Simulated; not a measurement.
# WS2 (2H monolayer): band gap by G0W0 on PBE, part 2 of 2

Aim: the quasiparticle gap of WS2 (2H monolayer), starting from PBE.

PBE, then G0W0 on it, plane waves, PAW. Known limits of the many-body steps: not at the basis limit; coarse mesh for a sheet; no spin-orbit coupling.

So far. Step 3 (Bands along the symmetry lines): The gap is direct, at (0.333, 0.333, 0.000).

## Step 4: The quasiparticle correction

Now the one-shot GW correction: screening in the RPA, then the self-energy of the levels asked for.

This step: G0W0 on PBE, plane waves, PAW.

File input.yaml:

```yaml
crystal:
  lattice:
    - [3.1593966215, 0.0, 0.0]
    - [-1.5796983107, 2.7361177348, 0.0]
    - [0.0, 0.0, 29.5]
  atoms:
    - { symbol: W, position: [0.3333333333, 0.6666666667, 0.5] }
    - { symbol: S, position: [0.6666666667, 0.3333333333, 0.5534272555] }
    - { symbol: S, position: [0.6666666667, 0.3333333333, 0.4465727445] }
  periodic: [true, true, false]
kpoints:
  mp_grid: { grid: [9, 9, 1] }
hamiltonian:
  xc: pbe
scf:
  occupations: { method: fixed }
  convergence: { dr2_threshold: 1.0e-10 }
gw:
  n_empty_bands: 414
  ecut_chi: 80.0
  qp_bands: [v2, c2]
  qp_kpoints: band_edges
  screening: { model: contour_deformation }
```

Launch:

```bash
> dft run input.yaml --threads 3 --pin off --max-ram 64512MiB --backend cuda --events-out ev --progress --plain --runs-dir out --devices 1 --max-vram 24GiB  # rebuilt from the run's record
```

Numbers of over 12 decimals in the logs are rounded to 6 here.

The program printed:

```text
GPUs: using 1 of 1 available (devices: 1).
[...]
GPU FFT provider: cuFFT
GPU libraries: cuBLAS 13.8.2, cuFFT 12.4.0, cuSOLVER 12.3.4
Crystal: 3 atoms, lattice volume = 255.012 Å³
Basis set: ecut = 420 eV, 4935 PW (Γ)
Bands: 17, of which v1, the nominal top of the filled ones, is band 13 counted from 1 (12 counted from 0)
Symmetry: 12 space group operations
[...]
k-points: 12 of 81 (time reversal used)
[...]
GPU buffer pool allocated for 115200 grid points (all kernels)
[...]
SCF iter   1: F=—  HF=-12191.422140 eV  |F-HF|=—  |Δ(HF+E_count)|=         —  Δρ=2.70e-3  dr2=2.39e-2  ethr=1.77e-3  ⟨swp⟩=7.6  Hψ=1415  notcnv=0  defer=20
[...]
SCF iter   9: F=-12191.428702 eV  HF=-12191.428702 eV  |F-HF|=6.55e-11  |Δ(HF+E_count)|=   2.53e-9  Δρ=8.53e-8  dr2=2.10e-11  ethr=1.00e-12  ⟨swp⟩=12.1  Hψ=1328  notcnv=0
SCF 1 converged in 9 iterations: F = -12191.428702 eV  dr2 = 2.10e-11
[...]
the band table was solved once the SCF had ended and its energy, with any forces and stress, was formed, with the checks that follow a solve (1858 applications of the Hamiltonian). They found nothing against the state; the energy, forces and stress were not computed again (output.eigenvalues in the input reference)
[...]
NSCF: frozen V_eff on 12 k-points
G₀W₀ screening: q 1/12
[... further progress lines ...]
[...]
SCF converged after 9 iterations
Free energy (F): -12191.428702 eV
[...]
Internal energy: -12191.428702 eV  (E = F + TS)
E sigma→0 (E₀):  -12191.428702 eV
Fermi energy:    -5.686206 eV
[...]
--- Band table (eV; the first three rows and the last of 12) ---
[... rows of the band table ...]
--- G₀W₀: contour deformation, 7 samples at zero and on the imaginary axis and 3 off it, 81 q-points, 414 empty bands' worth ---
  eigenvalues of the whole cell's RPA ε∞ on this k-mesh (on a slab, of 1 + 4πα/V) = 1.1676, 3.6109, 3.6109; static W/v taken at q = 0 is 0.491575
  gw.qp_kpoints: band_edges: 10 of 12 stored k-points solved, in 1 pass; an edge of the gap read off the rows below is read off those points alone
    valence top: of the k-points left out ik 8 came nearest to being solved in a further pass, in band 13 (counted from 1, as in the quasiparticle table): it holds the edge there only if its correction is more favourable than any solved in that band by at least 0.578 eV; those differ by 0.167 eV
    conduction bottom: of the k-points left out ik 7 came nearest to being solved in a further pass, in band 14 (counted from 1, as in the quasiparticle table): it holds the edge there only if its correction is more favourable than any solved in that band by at least 0.560 eV; those differ by 0.147 eV
    ik  band        ε_KS         Σx   Σc(E_QP)       V_xc       Z   E_QP_lin       E_QP  E_QP is
     0    12     -7.2530   -20.2192     1.6204   -18.3127  0.7362    -7.5410    -7.5391  root
     0    13     -5.8191   -18.1860     0.8159   -17.0641  0.7399    -6.1270    -6.1251  root
     0    14     -2.7467   -13.7007    -3.9503   -18.3453  0.7397    -2.0398    -2.0524  root
     0    15     -2.7467   -13.7007    -3.9503   -18.3453  0.7397    -2.0398    -2.0524  root
     1    12     -7.0594   -18.7609     2.0272   -16.2960  0.7369    -7.5018    -7.4971  root
     1    13     -5.9189   -18.5759     0.8833   -17.4003  0.7384    -6.2129    -6.2112  root
     1    14     -3.0755   -13.1603    -3.6592   -17.4099  0.7368    -2.4759    -2.4852  root
     1    15     -2.8811   -13.6284    -3.9921   -18.3056  0.7452    -2.1842    -2.1961  root
     2    12     -7.2766   -18.2564     2.3443   -15.4049  0.7305    -7.7910    -7.7838  root
     2    13     -6.4201   -18.9838     1.1214   -17.5765  0.7332    -6.7078    -6.7060  root
     2    14     -3.4332   -12.8075    -3.6063   -16.9619  0.7439    -2.8778    -2.8850  root
     2    15     -3.0678   -14.4493    -3.7746   -18.8548  0.7324    -2.4262    -2.4369  root
     3    12     -7.2345   -19.5415     2.0627   -17.1102  0.7316    -7.6067    -7.6031  root
     3    13     -6.9270   -18.5908     1.3652   -16.8977  0.7296    -7.2576    -7.2548  root
     3    14     -3.1053   -13.5884    -3.9176   -18.0861  0.7367    -2.5160    -2.5252  root
     3    15     -3.0691   -15.4064    -4.0366   -20.0936  0.7314    -2.4071    -2.4187  root
     4    12     -6.9344   -19.0721     2.0412   -16.6429  0.7359    -7.3259    -7.3222  root
     4    13     -6.7215   -18.1359     1.4387   -16.3011  0.7380    -7.1216    -7.1177  root
     4    14     -2.7973   -16.5340    -4.3969   -21.6067  0.7249    -2.1077    -2.1216  root
     4    15     -2.4871   -14.8066    -4.4047   -19.8212  0.7210    -1.8639    -1.8772  root
     5    12     -6.9410   -18.5899     2.1705   -15.9508  0.7367    -7.4149    -7.4095  root
     5    13     -6.2157   -19.0569     1.0348   -17.7433  0.7349    -6.4960    -6.4943  root
     5    14     -3.4645   -12.8970    -3.5273   -16.9820  0.7434    -2.8995    -2.9069  root
     5    15     -3.0084   -14.0151    -3.8029   -18.4370  0.7332    -2.3790    -2.3894  root
     6    12     -7.1926   -18.7515     2.3448   -15.9262  0.7307    -7.6792    -7.6730  root
     6    13     -6.6161   -19.3936     1.2550   -17.8603  0.7311    -6.8962    -6.8943  root
     6    14     -3.6093   -13.2637    -3.5657   -17.3897  0.7452    -3.0418    -3.0490  root
     6    15     -2.8778   -14.7479    -4.1157   -19.4934  0.7294    -2.2364    -2.2481  root
     9    12     -7.4148   -19.0701     2.4781   -16.1139  0.7253    -7.8994    -7.8930  root
     9    13     -6.4562   -19.2846     1.1314   -17.8860  0.7336    -6.7250    -6.7234  root
     9    14     -3.3982   -13.5293    -3.5839   -17.6609  0.7438    -2.8433    -2.8504  root
     9    15     -2.4646   -16.2706    -4.6170   -21.5590  0.7169    -1.7766    -1.7932  root
    10    12     -7.8654   -19.4091     2.6561   -16.2791  0.7149    -8.3470    -8.3392  root
    10    13     -6.0685   -18.7944     0.7693   -17.7660  0.7404    -6.3289    -6.3276  root
    10    14     -3.2693   -15.7509    -3.7343   -20.0855  0.7358    -2.6600    -2.6690  root
    10    15     -2.1916   -12.5009    -4.3010   -17.4762  0.7381    -1.5036    -1.5173  root
    11    12     -8.1155   -19.8657     2.7648   -16.6445  0.7059    -8.5798    -8.5719  root
    11    13     -5.6862   -18.8266     0.4416   -18.1561  0.7435    -5.9160    -5.9151  root
    11    14     -3.7661   -15.8502    -3.4781   -19.9242  0.7438    -3.1628    -3.1702  root
    11    15     -2.3939   -12.1424    -4.2177   -17.0206  0.7419    -1.7211    -1.7335  root
```

The job ended after 26 s (1 × NVIDIA H100 80GB HBM3 (shared by 3 runs) with 3 threads of AMD EPYC 7R13 (Zen 3), shared host; peak memory 2 GiB; 49 s of CPU time).

This step gave:

```yaml
bands_summed: 427
plane_waves_in_the_screening_matrix: 391
q_points_in_the_mesh: 81
g0w0_gap_on_the_mesh: 2.745 eV
k_of_the_valence_top: 0.3333, 0.3333, 0
k_of_the_conduction_bottom: 0.3333, 0.3333, 0
starting_gap_on_the_mesh: 1.920 eV
z_at_the_valence_top: 0.7435
z_at_the_conduction_bottom: 0.7438
least_direct_g0w0_gap_on_the_computed_points: 2.745 eV
```

The gap on the mesh goes from 1.92 eV to 2.74 eV, a correction of +0.82 eV. Between the two edge states, bare exchange in place of the xc potential would open the gap by 4.74 eV, and correlation takes back 3.92 eV.

Limits: finite bands, cutoff and mesh; coarse mesh for a sheet; no spin-orbit coupling. v1 is the top filled band, c1 the lowest empty one. The levels before and after the correction (eV, zero at the valence-band top of each column):

|  | conduction bottom | valence top |
| --- | --- | --- |
| Kohn-Sham | 1.92 | 0.00 |
| G0W0 | 2.74 | 0.00 |

|  | level | occupation | energy (eV) |
| --- | --- | --- | --- |
| Kohn-Sham | (0.333 0.333 0) v2 | 2 | -2.429 |
| Kohn-Sham | (0.333 0.333 0) v1 | 2 | 0.000 |
| Kohn-Sham | (0.333 0.333 0) c1 | 0 | 1.920 |
| Kohn-Sham | (0.333 0.333 0) c2 | 0 | 3.292 |
| G0W0 | (0.333 0.333 0) v2 | 2 | -2.657 |
| G0W0 | (0.333 0.333 0) v1 | 2 | 0.000 |
| G0W0 | (0.333 0.333 0) c1 | 0 | 2.745 |
| G0W0 | (0.333 0.333 0) c2 | 0 | 4.182 |

The parts of the quasiparticle energy at the two band edges (eV; QP = start + Σx + Σc − Vxc):

| run | edge | start | Σx | Σc | Vxc | Z | QP |
| --- | --- | --- | --- | --- | --- | --- | --- |
| G0W0 | valence top | -5.69 | -18.83 | 0.44 | -18.16 | 0.74 | -5.92 |
| G0W0 | conduction bottom | -3.77 | -15.85 | -3.48 | -19.92 | 0.74 | -3.17 |

## Step 5: Spin-orbit coupling

Spin-orbit coupling can split or shift the edges; a non-collinear run measures by how much.

This step: DFT, PBE with spin-orbit coupling, plane waves, PAW.

input.yaml, the sections that differ from step 4:

```yaml
kpoints:
  mp_grid: { grid: [9, 9, 1] }
  band_path:
    path: [[0.0, 0.0, 0.0], [0.5, 0.0, 0.0], [0.3333333333, 0.3333333333, 0.0]]
    npoints: 1
scf:
  occupations: { method: fixed }
  n_extra_bands: 10
magnetization:
  noncollinear: true
  spin_orbit: true
output:
  eigenvalues: true
  forces: true
  stress: true
# crystal, hamiltonian: as in step 4
# gw: removed
```

The program printed:

```text
[...]
GPUs: using 1 of 1 available (devices: 1).
[...]
non-collinear run that drives no moment, with spin-orbit: no starting moment large enough to seed its density (crystal.atoms[].spin), no starting occupations that ask for one, no magnetisation constraint and no magnetic field, so the semilocal B_xc is pinned to zero
[...]
GPU FFT provider: cuFFT
GPU libraries: cuBLAS 13.8.2, cuFFT 12.4.0, cuSOLVER 12.3.4
Crystal: 3 atoms, lattice volume = 255.012 Å³
Basis set: ecut = 420 eV, 4935 PW (Γ), exchange–correlation on 48×48×400 points (8 copies of the dense FFT grid, shifted against one another)
Bands: 36, of which v1, the nominal top of the filled ones, is band 26 counted from 1 (25 counted from 0)
Symmetry: 12 space group operations + 12 with time reversal
[...]
k-points: 12 of 81 (time reversal used)
Projection manifold: j_resolved (fully-relativistic pseudo-atomic orbitals)
[...]
GPU buffer pool allocated for 115200 grid points (all kernels)
[...]
SCF iter   1: F=—  HF=-12216.432038 eV  |F-HF|=—  |Δ(HF+E_count)|=         —  Δρ=2.14e-2  dr2=1.30e0  dr2_m=0.00e0 (ungated)  ethr=3.10e-3  |M|=0.00e0 ∫|m|=0.00e0 μB  |m|>n=0.0e0 m-floor=0.0e0 τ_xc=0.0e0  β_m=0.30  ⟨swp⟩=7.8  Hψ=2767  notcnv=0  defer=67
[...]
SCF iter   9: F=-12216.034654 eV  HF=-12216.034654 eV  |F-HF|=3.32e-9  |Δ(HF+E_count)|=   3.12e-9  Δρ=1.82e-6  dr2=6.68e-9  dr2_m=0.00e0 (ungated)  ethr=3.85e-10  |M|=0.00e0 ∫|m|=0.00e0 μB  |m|>n=0.0e0 m-floor=0.0e0 τ_xc=0.0e0  ⟨swp⟩=30.5  Hψ=4633  notcnv=0
SCF 1 converged in 9 iterations: F = -12216.034654 eV  dr2 = 6.68e-9
[...]
SCF converged after 9 iterations
Magnetization: |M| = 0.0000 μB,  M = (+0.0000, +0.0000, +0.0000) μB
Absolute magnetization: 0.0000 μB (∫|m|)
  site 0: m = (+0.0000, +0.0000, +0.0000) μB, |m| = 0.0000 μB  (R = 0.99 Å)
  site 1: m = (+0.0000, +0.0000, +0.0000) μB, |m| = 0.0000 μB  (R = 0.99 Å)
  site 2: m = (+0.0000, +0.0000, +0.0000) μB, |m| = 0.0000 μB  (R = 0.99 Å)
Free energy (F): -12216.034654 eV
[...]
Internal energy: -12216.034654 eV  (E = F + TS)
E sigma→0 (E₀):  -12216.034654 eV
Fermi energy:    -5.467091 eV
[...]
--- Forces (eV/Å), atoms counted from 1 ---
  atom   1  W      0.00000000    -0.00000000     0.00000000
  atom   2  S      0.00000000     0.00000000     0.09698503
  atom   3  S      0.00000000     0.00000000    -0.09698503
  max |Σ_I F_I| component: 8.10e-17 eV/Å
--- 2D stress c σ (N/m, compression-positive) ---
        1.764859       0.000000       0.000000
        0.000000       1.764859       0.000000
        0.000000       0.000000       0.000000
  P = ½ c Tr σ = 1.7649 N/m
--- Band table (eV; the first three rows and the last of 12) ---
[... rows of the band table ...]
```

Wall time 3.2 s (1 × NVIDIA H100 80GB HBM3 (shared by 3 runs) with 3 threads); peak memory 1.1 GiB.

Numbers from this step:

| Quantity | Value |
| --- | --- |
| gap | 1.661 eV |
| valence top at | K |
| conduction bottom at | K |
| least direct gap | 1.661 eV |
| cell height | 29.5 Å |
| thickness between outer atoms | 3.152 Å |
| ionisation potential (top face) | 5.467 eV |
| electron affinity (top face) | 3.806 eV |

The gap stands −0.26 eV against PBE.

With spin-orbit coupling the PBE gap goes from 1.920 eV to 1.661 eV, a change of −0.259 eV, read at the same corners and edge points and on the mesh. Added to the G0W0 gap, 2.745 eV, it gives 2.486 eV.

## Step 6: Results

| Quantity | Value |
| --- | --- |
| PBE gap | 1.92 eV, direct |
| G0W0 gap on the mesh | 2.74 eV, from k = (0.333, 0.333, 0.000) to k = (0.333, 0.333, 0.000) |
| with the spin-orbit change | 2.49 eV |
| GW settings | 9×9×1 mesh, 414 empty bands, screening to 80 eV |
| known limits | not at the basis limit; coarse mesh for a sheet |

**Reading.** The correction moves the gap on the mesh from 1.92 eV to 2.74 eV (+0.82 eV): the valence edge shifts by −0.23 eV and the conduction edge by +0.60 eV on the run's own scale; in a sheet such absolute shifts are far from their band limit. Z is 0.74 and 0.74 at the edges, as usual for well-defined quasiparticles. The GW step took 26 s, about 11 times the 2.5 s of the PBE step. Bands and cutoff are finite, so the gap is not at the basis limit. The miss can reach some tenths of an eV and take either sign; the mesh is an error of its own. Against experiment, by G0W0@PBE with the spin-orbit change: the direct gap of 2.49 eV lies +0.25 eV from the measured 2.238 ± 0.003 eV (electronic, 4 K, encapsulated, 2019); the gap of 2.49 eV lies +0.35 eV from the measured 2.14 eV (transport, 240 K, 2014); the direct gap of 2.49 eV lies −0.24 eV from the measured 2.73 eV (electronic, 2014); the direct gap of 2.49 eV lies +0.50 eV from the measured 1.99 eV (exciton, on Al2O3 (0001), 2023); the direct gap of 2.49 eV lies +0.56 eV from the measured 1.93 eV (exciton, on graphene on 6H-SiC(0001), 2019). An exciton line or allowed optical edge lies below the quasiparticle gap by the binding energy; a forbidden edge can push the onset above it. The computed sheet is free-standing; a substrate or cover screens it further and lowers both gap and binding, while the exciton line moves little. The calculation has static nuclei and no excitons; a measured gap holds zero-point and thermal motion, which mostly lowers it. The mesh in the plane is coarse for a sheet; gap and any exciton binding can still move on denser ones.

[Paths, hosts, dates, memory and timing lines, banners, echoed tables and standing remarks are left out of the program output.]

[Logs are printed without paths, hosts, clocks, repeated set-up lines and the standing remarks that a program may print on its own settings, such as how far it seeks lower states.]

[Runs of the session that timed out or met a known fault of the program may be left out.]

[Cells called generated may have been cut or substituted from an entry of the Crystallography Open Database or the Materials Project.]

[Hosts, paths, dates, database ids (printed as entryN), source tags and the programs' standing remarks are cut or masked in the printed files.]
